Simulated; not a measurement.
## 4-layer alpha-Ga2Se3 ferroelectric layer (AB) in a perpendicular field

Aim: how the 4-layer alpha-Ga2Se3 ferroelectric layer (AB) screens a field along its normal, and what the field does to its bands. A positive field points along +c.

Program: an electronic-structure code. Level of theory: plane-wave DFT, PBE-D3(BJ), built-in PAW. Results are calculated unless marked as measured.

### Step 1. The structure

The cell holds 20 atoms: 12 Se and 8 Ga. Cell: a = 3.840 Å, b = 3.840 Å, c = 102.181 Å, α = 90.0°, β = 90.0°, γ = 120.0°. Regions: layer 1: alpha-Ga2Se3 ferroelectric layer, 5 atoms (3 Se and 2 Ga); layer 2: alpha-Ga2Se3 ferroelectric layer, 5 atoms (3 Se and 2 Ga); layer 3: alpha-Ga2Se3 ferroelectric layer, 5 atoms (3 Se and 2 Ga); layer 4: alpha-Ga2Se3 ferroelectric layer, 5 atoms (3 Se and 2 Ga). Vacuum lies along c.

### Step 2. Relaxation

The starting cell is a guess, so the in-plane lattice and the atoms are relaxed first, with the slab cut off from its images along the normal.

File input.yaml:

```yaml
crystal:
  lattice:
    - [3.84, 0.0, 0.0]
    - [-1.92, 3.3255375505, 0.0]
    - [0.0, 0.0, 102.1805937804]
  atoms:
    - { symbol: Se, position: [0.0, 0.0, 0.3258935848] }
    - { symbol: Ga, position: [0.3333333333, 0.6666666667, 0.3380242251] }
    - { symbol: Se, position: [0.3333333333, 0.6666666667, 0.3617077829] }
    - { symbol: Ga, position: [0.6666666667, 0.3333333333, 0.3779597183] }
    - { symbol: Se, position: [0.0, 0.0, 0.390192961] }
    - { symbol: Se, position: [0.6666666667, 0.3333333333, 0.4205314028] }
    - { symbol: Ga, position: [0.0, 0.0, 0.4326620432] }
    - { symbol: Se, position: [0.0, 0.0, 0.456345601] }
    - { symbol: Ga, position: [0.3333333333, 0.6666666667, 0.4725975364] }
    - { symbol: Se, position: [0.6666666667, 0.3333333333, 0.4848307791] }
    - { symbol: Se, position: [0.0, 0.0, 0.5151692209] }
    - { symbol: Ga, position: [0.3333333333, 0.6666666667, 0.5272998613] }
    - { symbol: Se, position: [0.3333333333, 0.6666666667, 0.5509834191] }
    - { symbol: Ga, position: [0.6666666667, 0.3333333333, 0.5672353545] }
    - { symbol: Se, position: [0.0, 0.0, 0.5794685972] }
    - { symbol: Se, position: [0.6666666667, 0.3333333333, 0.609807039] }
    - { symbol: Ga, position: [0.0, 0.0, 0.6219376794] }
    - { symbol: Se, position: [0.0, 0.0, 0.6456212372] }
    - { symbol: Ga, position: [0.3333333333, 0.6666666667, 0.6618731725] }
    - { symbol: Se, position: [0.6666666667, 0.3333333333, 0.6741064152] }
  periodic: [true, true, false]
kpoints:
  mp_grid: { grid: [12, 12, 1] }
hamiltonian:
  xc: pbe
  dispersion: d3bj
scf:
  occupations: { method: fermi_dirac, width: 0.05 }
  convergence: { dr2_threshold: 1.0e-09 }
relax:
  f_tol: 0.004
  max_steps: 90
  cell: {}
output:
  write_potential: true
  write_density: true
  volumetric_format: npy
```

On the command line:

```
$ dft run input.yaml --threads 4 --pin off --max-ram 16384MiB --backend cpu --events-out ev --progress --plain --runs-dir out
```

Numbers of over 12 decimals in the logs are rounded to 6 here.

The program printed:

```text
Warning: relax.cell: scf.convergence.dr2_threshold = 1e-9 eV is looser than the 9.62653599183e-11 eV advised for a relaxation that steers and ends on the stress (1e-10 eV for each atom of the cell: 20, times the square of relax.cell.stress_2d_tol = 0.05 N/m over 45.6 Å (the atoms' height at the walk's start and 5 Å past either face), 1.097e-2 GPa, over a crystal's default 0.05). What an SCF threshold leaves in a stress goes as its square root, and in the free energy as the threshold itself, and one threshold admits the most on a small cell: [figures from the program's tests cut] Set scf.convergence.dr2_threshold to 9.62653599183e-11 eV or tighter. [rest of the remark cut]
Engine: dft, aarch64-unknown-linux-gnu
Pseudopotentials: kind: paw
Pseudopotential: Se, paw, valence charge 16, recommended cutoff 420 eV (normal), Se.paw
Pseudopotential: Ga, paw, valence charge 13, recommended cutoff 420 eV (normal), Ga.paw
Functional definition: PBE
  parameter kappa = 0.804
  parameter beta = 0.066725
  exchange = pbe_x(kappa = kappa, mu = beta*pi^2/3)
  correlation = pbe_c(beta = beta)
Crystal: 20 atoms, lattice volume = 1304.853 Å³
Basis set: ecut = 420 eV, 25409 PW (Γ), exchange–correlation on 54×54×1440 points (8 copies of the dense FFT grid, shifted against one another)
Bands: 178, of which v1, the nominal top of the filled ones, is band 148 counted from 1 (147 counted from 0)
Symmetry: 6 space group operations
Space group: P3m1 (ITA 156), of the structure as read, at distance tolerance 1.1e-4 Å
k-points: 19 of 144 (time reversal used)
Non-local potential: Se, projectors of the file, l = 0: 2, l = 1: 2, l = 2: 3, l = 3: 1
Non-local potential: Ga, projectors of the file, l = 0: 2, l = 1: 2, l = 2: 3, l = 3: 1
PAW form: soft (Blöchl's): semilocal exchange-correlation on the pseudo side does not see the compensation charge
PAW one-centre angular grid: Se, 590 points (default); XC on 64 Gauss nodes
PAW one-centre angular grid: Ga, 590 points (default); XC on 64 Gauss nodes
Initial density: superposition of atomic densities (neutral atoms: chi_scale 0, normalization atom), corrected by the library's trained network
Initial wavefunctions: pseudopotential atomic-orbital guess
Functional: x = pbe(κ = 0.804, μ = 0.219515), c = pbe(β = 0.066725)
SCF iter   1: F=—  HF=-95908.853706 eV  |F-HF|=—  |Δ(HF+E_count)|=         —  Δρ=1.46e-3  dr2=2.47e0  ethr=1.77e-3  ⟨swp⟩=8.5  Hψ=14400  notcnv=0  defer=178
preconditioner: auto → LDOS  [metal: Δε(μ)=0.093 eV  Ē_g=13.988 eV  σ=0.050 eV  W_gap=0.36  n_scr=266 (ndim 8)  ℏωp=13.6 eV  f_vac=0.622  D(μ)=0.84/eV (n_scr^D=10)  β→1.0]
SCF iter   2: F=—  HF=-95909.041956 eV  |F-HF|=—  |Δ(HF+E_count)|=   1.88e-1  Δρ=4.04e-3  dr2=2.22e0  ethr=8.35e-4  ⟨swp⟩=3.3  Hψ=4529  notcnv=0  defer=385
SCF iter   3: F=—  HF=-95908.871522 eV  |F-HF|=—  |Δ(HF+E_count)|=   1.70e-1  Δρ=2.99e-3  dr2=1.37e0  ethr=7.51e-4  ⟨swp⟩=2.3  Hψ=3890  notcnv=0  defer=382
SCF iter   4: F=—  HF=-95908.735678 eV  |F-HF|=—  |Δ(HF+E_count)|=   1.36e-1  Δρ=6.28e-4  dr2=3.51e-1  ethr=4.64e-4  ⟨swp⟩=2.9  Hψ=4680  notcnv=0  defer=378
SCF iter   5: F=—  HF=-95908.713533 eV  |F-HF|=—  |Δ(HF+E_count)|=   2.21e-2  Δρ=4.25e-4  dr2=3.68e-2  ethr=1.19e-4  ⟨swp⟩=2.2  Hψ=4763  notcnv=0  defer=379
SCF iter   6: F=—  HF=-95908.711267 eV  |F-HF|=—  |Δ(HF+E_count)|=   2.27e-3  Δρ=2.03e-4  dr2=6.03e-3  ethr=1.24e-5  ⟨swp⟩=1.9  Hψ=3755  notcnv=0  defer=376
SCF iter   7: F=—  HF=-95908.711606 eV  |F-HF|=—  |Δ(HF+E_count)|=   3.39e-4  Δρ=1.83e-4  dr2=6.02e-2  ethr=2.04e-6  ⟨swp⟩=2.1  Hψ=3705  notcnv=0  defer=376  recentre
SCF iter   8: F=—  HF=-95908.712763 eV  |F-HF|=—  |Δ(HF+E_count)|=   1.16e-3  Δρ=1.76e-4  dr2=1.03e-1  ethr=2.04e-6  ⟨swp⟩=2.0  Hψ=3465  notcnv=0  defer=376
SCF iter   9: F=—  HF=-95908.711108 eV  |F-HF|=—  |Δ(HF+E_count)|=   1.65e-3  Δρ=7.74e-5  dr2=1.25e-2  ethr=2.04e-6  ⟨swp⟩=1.4  Hψ=3879  notcnv=0  defer=373
SCF iter  10: F=—  HF=-95908.710986 eV  |F-HF|=—  |Δ(HF+E_count)|=   1.22e-4  Δρ=2.60e-5  dr2=4.94e-4  ethr=2.04e-6  ⟨swp⟩=1.0  Hψ=2991  notcnv=0  defer=373
SCF iter  11: F=—  HF=-95908.710993 eV  |F-HF|=—  |Δ(HF+E_count)|=   6.59e-6  Δρ=1.71e-5  dr2=1.84e-4  ethr=1.67e-7  ⟨swp⟩=1.9  Hψ=3190  notcnv=0  defer=373
SCF iter  12: F=—  HF=-95908.710991 eV  |F-HF|=—  |Δ(HF+E_count)|=   1.97e-6  Δρ=1.18e-5  dr2=1.50e-4  ethr=6.21e-8  ⟨swp⟩=2.0  Hψ=3074  notcnv=0  defer=373
SCF iter  13: F=—  HF=-95908.710992 eV  |F-HF|=—  |Δ(HF+E_count)|=   1.35e-6  Δρ=6.80e-6  dr2=2.87e-5  ethr=5.05e-8  ⟨swp⟩=1.5  Hψ=3006  notcnv=0  defer=373
SCF iter  14: F=—  HF=-95908.710980 eV  |F-HF|=—  |Δ(HF+E_count)|=   1.18e-5  Δρ=3.50e-6  dr2=8.20e-7  ethr=9.70e-9  ⟨swp⟩=1.7  Hψ=3071  notcnv=0  defer=373
SCF iter  15: F=—  HF=-95908.711163 eV  |F-HF|=—  |Δ(HF+E_count)|=   1.83e-4  Δρ=2.56e-6  dr2=5.34e-7  ethr=2.77e-10  ⟨swp⟩=2.2  Hψ=4447  notcnv=0  defer=373
SCF iter  16: F=—  HF=-95908.711163 eV  |F-HF|=—  |Δ(HF+E_count)|=   1.08e-7  Δρ=2.09e-6  dr2=5.82e-6  ethr=1.80e-10  ⟨swp⟩=2.4  Hψ=3730  notcnv=0  defer=373  recentre
SCF iter  17: F=—  HF=-95908.711163 eV  |F-HF|=—  |Δ(HF+E_count)|=   7.03e-8  Δρ=7.38e-7  dr2=4.03e-8  ethr=1.80e-10  ⟨swp⟩=2.5  Hψ=3631  notcnv=0  defer=373
SCF iter  18: F=—  HF=-95908.711163 eV  |F-HF|=—  |Δ(HF+E_count)|=   5.66e-9  Δρ=7.83e-7  dr2=4.11e-8  ethr=1.36e-11  ⟨swp⟩=2.9  Hψ=5681  notcnv=0  defer=373
SCF iter  19: F=—  HF=-95908.711163 eV  |F-HF|=—  |Δ(HF+E_count)|=   7.32e-9  Δρ=2.23e-7  dr2=1.12e-9  ethr=1.36e-11  ⟨swp⟩=2.3  Hψ=3942  notcnv=0  defer=373
SCF iter  20: F=-95908.711163 eV  HF=-95908.711163 eV  |F-HF|=4.18e-9  |Δ(HF+E_count)|=   1.20e-8  Δρ=8.80e-8  dr2=2.96e-10  ethr=1.00e-12  ⟨swp⟩=8.9  Hψ=20635  notcnv=0
SCF 1 converged in 20 iterations: F = -95908.711163 eV  dr2 = 2.96e-10
  greatest PAW one-centre occupation: 1.000 electrons in one spin orbital (limit 2), on the Se atom at site 4 (counted from 0), in its partial waves of l = 2
relax step   1: F+E_penalty+E_count = -95908.71116340 eV  Δ(F+E_penalty+E_count) = +0.000e0 eV  max|allowed force component| = 8.503e-1 eV/Å  Δτ_max = 0.0000 Å  P = -10.419 N/m  Ω = 1304.853 Å³  fix = [c, alpha, beta]  reactions: c -0.000 N/m  (20 SCF iters, accepted)
Crystal: 20 atoms, lattice volume = 1280.943 Å³
Basis set: ecut = 420 eV, 25085 PW (Γ), exchange–correlation on 54×54×1440 points (8 copies of the dense FFT grid, shifted against one another)
Initial density: handed on by an earlier stage of this run
Initial wavefunctions: those handed on with the density
iter 1 solved again at ethr=4.80e-4 eV; its pass at ethr=3.10e-3 eV (dr2=1.42e0 eV) is discarded
[...]
SCF iter   2: F=—  HF=-95909.185857 eV  |F-HF|=—  |Δ(HF+E_count)|=   1.59e-4  Δρ=1.53e-5  dr2=1.57e-6  ethr=3.03e-10  ⟨swp⟩=4.2  Hψ=10734  notcnv=0  defer=1
SCF iter   3: F=—  HF=-95909.185855 eV  |F-HF|=—  |Δ(HF+E_count)|=   1.89e-6  Δρ=5.74e-6  dr2=6.27e-7  ethr=3.03e-10  ⟨swp⟩=3.0  Hψ=7026  notcnv=0  defer=1
SCF iter   4: F=—  HF=-95909.185855 eV  |F-HF|=—  |Δ(HF+E_count)|=   2.92e-7  Δρ=2.39e-6  dr2=9.37e-7  ethr=2.12e-10  ⟨swp⟩=3.0  Hψ=6086  notcnv=0  defer=1
SCF iter   5: F=—  HF=-95909.185855 eV  |F-HF|=—  |Δ(HF+E_count)|=   1.05e-7  Δρ=6.95e-7  dr2=6.20e-8  ethr=2.12e-10  ⟨swp⟩=2.3  Hψ=4300  notcnv=0  defer=1
SCF iter   6: F=—  HF=-95909.185855 eV  |F-HF|=—  |Δ(HF+E_count)|=   5.44e-9  Δρ=6.01e-7  dr2=6.61e-8  ethr=2.10e-11  ⟨swp⟩=2.4  Hψ=5221  notcnv=0  defer=1
SCF iter   7: F=—  HF=-95909.185855 eV  |F-HF|=—  |Δ(HF+E_count)|=   7.92e-9  Δρ=2.83e-7  dr2=9.65e-9  ethr=2.10e-11  ⟨swp⟩=1.9  Hψ=3605  notcnv=0  defer=1
SCF iter   8: F=—  HF=-95909.185855 eV  |F-HF|=—  |Δ(HF+E_count)|=   4.92e-9  Δρ=9.19e-8  dr2=1.20e-9  ethr=3.26e-12  ⟨swp⟩=2.3  Hψ=4776  notcnv=0  defer=1
iter 9 met the thresholds in force, and the SCF goes on: an eigenvalue changes by 2.02 meV, over its tolerance of 1.11 meV (output.eigenvalues, Limitations)
SCF iter   9: F=-95909.185855 eV  HF=-95909.185855 eV  |F-HF|=7.44e-9  |Δ(HF+E_count)|=   4.16e-9  Δρ=3.57e-8  dr2=6.60e-11  ethr=1.00e-12  ⟨swp⟩=13.2  Hψ=23404  notcnv=0
SCF iter  10: F=-95909.185855 eV  HF=-95909.185855 eV  |F-HF|=7.45e-9  |Δ(HF+E_count)|=   5.76e-9  Δρ=1.71e-8  dr2=1.67e-11  ethr=1.00e-12  ⟨swp⟩=6.9  Hψ=19436  notcnv=0
SCF 10 converged in 10 iterations: F = -95909.185855 eV  dr2 = 1.67e-11
relax step  10: F+E_penalty+E_count = -95909.18585507 eV  Δ(F+E_penalty+E_count) = +2.239e-3 eV  max|allowed force component| = 6.788e-4 eV/Å  Δτ_max = 0.0000 Å  P = +0.008 N/m  Ω = 1271.272 Å³  fix = [c, alpha, beta]  reactions: c +0.000 N/m  stress off target by 7.78e-3 N/m on what of the cell is left free  SCF on the basis re-selected at this cell (its energy is not comparable with the rows above)  (10 SCF iters)
basis re-selected at this cell: Δ(F+E_penalty+E_count) = +2.239e-3 eV, ΔP = +0.010 N/m vs the last step (what re-selecting the basis moved, of the pressure what is left beyond the Pulay correction that the steps carried, after the strain that the cell walked since its last selection, with what the two solves' SCF thresholds leave and, on support functions, any second-order correction that the steps lacked; it is no m [...]
WARN: The output density's exchange-correlation potential varies sharply where the density is thin. Do not read a vacuum level from v_tot or v_xc, or from such a field of the output density. On a cell that repeats whose density bears no net charge and no dipole along the vacuum's axis use v_es (v_loc + v_h of the components); under efield.dipole_correction with no amplitude use v_es + v_field, which holds any externa [...]
SCF converged after 10 iterations
an eigenvalue changed by more than its tolerance at an iteration that met the thresholds in force, so the SCF went on 1 time: the last check found none over its tolerance
Free energy (F): -95909.185855 eV
Harris-Foulkes:  -95909.185855 eV  (|F-HF|=7.45e-9)
Internal energy: -95909.175364 eV  (E = F + TS)
E sigma→0 (E₀):  -95909.180609 eV
Entropy (-TS):   -0.010491 eV (-0.525 meV/atom)
Fermi energy:    -4.885546 eV
--- Per-component energies (eV) ---
  E_band       = -8970.825417
  E_kinetic    = 2347.291545
  E_local      = -8395984.731549  (includes V_loc(G=0)·N_el)
  E_nonlocal   = -3736.216089
  E_hartree    = 4195366.852247
  E_xc         = -1798.805563
  E_vxc        = -1636.853236  (∫ρ·V_xc dr)
  E_paw        = -38864.567466  (= ΣΔE_a)
  E_vpaw       = -694.013020  (= ΣTr[D̂ρ^β])
  E_aug_tail   = -0.008077  (compensation charges beyond the density's cutoff)
  E_ewald      = 4146767.096325
  E_disp       = -6.086737  (pairwise vdW)
  E_smearing   = -0.010491  (= −TS)
  E_closure    = 0.000000  (closes the sum)
  Σ components = -95909.185855   (vs F -95909.185855, Δ=0.00e0)
--- Forces (eV/Å), atoms counted from 1 ---
  atom   1  Se    -0.00000000    -0.00000000     0.00004317
  atom   2  Ga     0.00000000     0.00000000     0.00017965
  atom   3  Se     0.00000000    -0.00000000    -0.00014888
  atom   4  Ga     0.00000000     0.00000000    -0.00042921
  atom   5  Se     0.00000000     0.00000000     0.00014340
  atom   6  Se     0.00000000    -0.00000000     0.00007463
  atom   7  Ga     0.00000000     0.00000000     0.00067880
  atom   8  Se    -0.00000000    -0.00000000     0.00029859
  atom   9  Ga    -0.00000000     0.00000000    -0.00033283
  atom  10  Se     0.00000000     0.00000000    -0.00056267
  atom  11  Se    -0.00000000    -0.00000000    -0.00003753
  atom  12  Ga     0.00000000     0.00000000    -0.00026805
  atom  13  Se    -0.00000000     0.00000000     0.00052904
  atom  14  Ga     0.00000000     0.00000000    -0.00018461
  atom  15  Se     0.00000000     0.00000000    -0.00012168
  atom  16  Se     0.00000000    -0.00000000     0.00010955
  atom  17  Ga     0.00000000     0.00000000     0.00030653
  atom  18  Se     0.00000000    -0.00000000    -0.00016385
  atom  19  Ga     0.00000000     0.00000000    -0.00022134
  atom  20  Se     0.00000000     0.00000000     0.00010750
  max |Σ_I F_I| component: 2.01e-7 eV/Å
--- 2D stress c σ (N/m, compression-positive) ---
        0.007785      -0.000000       0.000000
       -0.000000       0.007785       0.000000
        0.000000       0.000000       0.000000
  P = ½ c Tr σ = 0.0078 N/m
--- Band table (eV; the first three rows and the last of 19) ---
  k-point 0: bands = [... 144 lower, -5.2603, -5.2603, -5.1267, -5.1267, -4.9703, -4.4584, -4.0967, -3.7103, ... 26 higher]
  k-point 1: bands = [... 144 lower, -5.5665, -5.3394, -5.2982, -4.9690, -4.4879, -3.9683, -3.6110, -3.3288, ... 26 higher]
  k-point 2: bands = [... 144 lower, -5.7544, -5.6312, -5.2488, -4.9243, -3.9774, -3.5166, -3.2477, -3.1278, ... 26 higher]
  k-point 18: bands = [... 144 lower, -6.6013, -6.2376, -5.8354, -5.4680, -4.0017, -3.7279, -3.4569, -3.1673, ... 26 higher]
  the weakly bound empty levels are not read free of the cell's end (no_gap_told)
--- Relaxed structure (9 steps of the walk, 9 accepted, 1 SCFs on fresh bases) ---
  F+E_penalty+E_count = -95909.18585507 eV   max|allowed force component| = 6.788e-4 eV/Å   (the final SCF, on the basis selected at the relaxed cell)
  cell:  # Å, volume = 1271.2720 Å³
    - [3.790266, -1.840521092789052e-18, 0]
    - [-1.895133, 3.282467, 0]
    - [0, 0, 102.1805937804]
  atoms:
    - { symbol: Se, position: [1.6097239940801736e-17, 0, 0.331342] }
    - { symbol: Ga, position: [0.333333, 0.666667, 0.342601] }
    - { symbol: Se, position: [0.333333, 0.666667, 0.365558] }
    - { symbol: Ga, position: [0.666667, 0.333333, 0.380994] }
    - { symbol: Se, position: [9.314496970634102e-18, 0, 0.393346] }
    - { symbol: Se, position: [0.666667, 0.333333, 0.423691] }
    - { symbol: Ga, position: [6.401443441329311e-18, 0, 0.434829] }
    - { symbol: Se, position: [4.478878411965905e-18, 0, 0.457862] }
    - { symbol: Ga, position: [0.333333, 0.666667, 0.473188] }
    - { symbol: Se, position: [0.666667, 0.333333, 0.485578] }
    - { symbol: Se, position: [-4.662547964400783e-19, 0, 0.515011] }
    - { symbol: Ga, position: [0.333333, 0.666667, 0.526140] }
    - { symbol: Se, position: [0.333333, 0.666667, 0.549177] }
    - { symbol: Ga, position: [0.666667, 0.333333, 0.564484] }
    - { symbol: Se, position: [-7.63672294537058e-18, 0, 0.576884] }
    - { symbol: Se, position: [0.666667, 0.333333, 0.607292] }
    - { symbol: Ga, position: [-1.0359203342562822e-17, 0, 0.618431] }
    - { symbol: Se, position: [-1.2260216918043111e-17, 0, 0.641471] }
    - { symbol: Ga, position: [0.333333, 0.666667, 0.656995] }
    - { symbol: Se, position: [0.666667, 0.333333, 0.669374] }
```

Run time: 36 min. Hardware: 4 threads of Arm Neoverse V2, shared host; peak memory 5.9 GiB; 2.4 h of CPU time.

Step by step:

| step | energy less that of the first step (eV) | largest force component (eV/Å) | volume (Å³) |
| --- | --- | --- | --- |
| 1 | 0.0000 | 0.8503 | 1304.85 |
| 2 | -0.3763 | 0.4374 | 1280.94 |
| 3 | -0.4536 | 0.1442 | 1266.34 |
| 4 | -0.4666 | 0.0619 | 1267.94 |
| 5 | -0.4760 | 0.0522 | 1269.28 |
| 6 | -0.4765 | 0.0300 | 1270.40 |
| 7 | -0.4769 | 0.0101 | 1271.35 |
| 8 | -0.4769 | 0.0032 | 1271.19 |
| 9 | -0.4769 | 0.0007 | 1271.27 |
| 10* | -0.4747 | 0.0007 | 1271.27 |

Relaxation steps marked * repeat the geometry before them on a plane-wave basis chosen anew for their cell, so energy and pressure can jump there.

Forces are held to the 6 operations that the run works with; a distortion that breaks them can't arise in this run.

| cell as run | before | after | change |
| --- | --- | --- | --- |
| a (Å) | 3.840 | 3.790 | -1.3 % |
| b (Å) | 3.840 | 3.790 | -1.3 % |

The atoms that moved most (Å, along periodic axes as changes of fractional coordinates times the final cell, across vacuum about the mean position):

| atom | dx | dy | dz | length |
| --- | --- | --- | --- | --- |
| Se1 | 0.000 | 0.000 | 0.557 | 0.557 |
| Ga19 | 0.000 | 0.000 | -0.498 | 0.498 |
| Se20 | 0.000 | 0.000 | -0.484 | 0.484 |
| Ga2 | 0.000 | 0.000 | 0.468 | 0.468 |
| Se18 | 0.000 | 0.000 | -0.424 | 0.424 |
| Se3 | 0.000 | 0.000 | 0.393 | 0.393 |
| Ga17 | 0.000 | 0.000 | -0.358 | 0.358 |
| Se6 | 0.000 | 0.000 | 0.323 | 0.323 |

Final coordinates:

```cif
data_structure
_symmetry_space_group_name_H-M 'P 1'
_symmetry_Int_Tables_number 1
_cell_length_a 3.7903
_cell_length_b 3.7903
_cell_length_c 102.1806
_cell_angle_alpha 90.000
_cell_angle_beta 90.000
_cell_angle_gamma 120.000
_cell_volume 1271.27
loop_
_atom_site_label
_atom_site_type_symbol
_atom_site_fract_x
_atom_site_fract_y
_atom_site_fract_z
_atom_site_occupancy
Se1 Se 0.00000 0.00000 0.33134 1
Ga2 Ga 0.33333 0.66667 0.34260 1
Se3 Se 0.33333 0.66667 0.36556 1
Ga4 Ga 0.66667 0.33333 0.38099 1
Se5 Se 0.00000 0.00000 0.39335 1
Se6 Se 0.66667 0.33333 0.42369 1
Ga7 Ga 0.00000 0.00000 0.43483 1
Se8 Se 0.00000 0.00000 0.45786 1
Ga9 Ga 0.33333 0.66667 0.47319 1
Se10 Se 0.66667 0.33333 0.48558 1
Se11 Se 0.00000 0.00000 0.51501 1
Ga12 Ga 0.33333 0.66667 0.52614 1
Se13 Se 0.33333 0.66667 0.54918 1
Ga14 Ga 0.66667 0.33333 0.56448 1
Se15 Se 0.00000 0.00000 0.57688 1
Se16 Se 0.66667 0.33333 0.60729 1
Ga17 Ga 0.00000 0.00000 0.61843 1
Se18 Se 0.00000 0.00000 0.64147 1
Ga19 Ga 0.33333 0.66667 0.65699 1
Se20 Se 0.66667 0.33333 0.66937 1
```

This step gave:

| Quantity | Value |
| --- | --- |
| energy at zero smearing | -95909.1806 eV |

The lattice constant a goes from 3.840 to 3.790 Å.

(Continued in part 2 of 2.)

[Logs are printed without paths, hosts, clocks, repeated set-up lines and the standing remarks that a program may print on its own settings, such as how far it seeks lower states.]

[Hosts, paths, dates, database ids (printed as entryN), source tags and the programs' standing remarks are cut or masked in the printed files.]

[Maps of the electrostatic potential energy from the program leave out the sawtooth potential of an applied field or a dipole correction, so their vacuum need not be flat; planar profiles and work functions include it.]
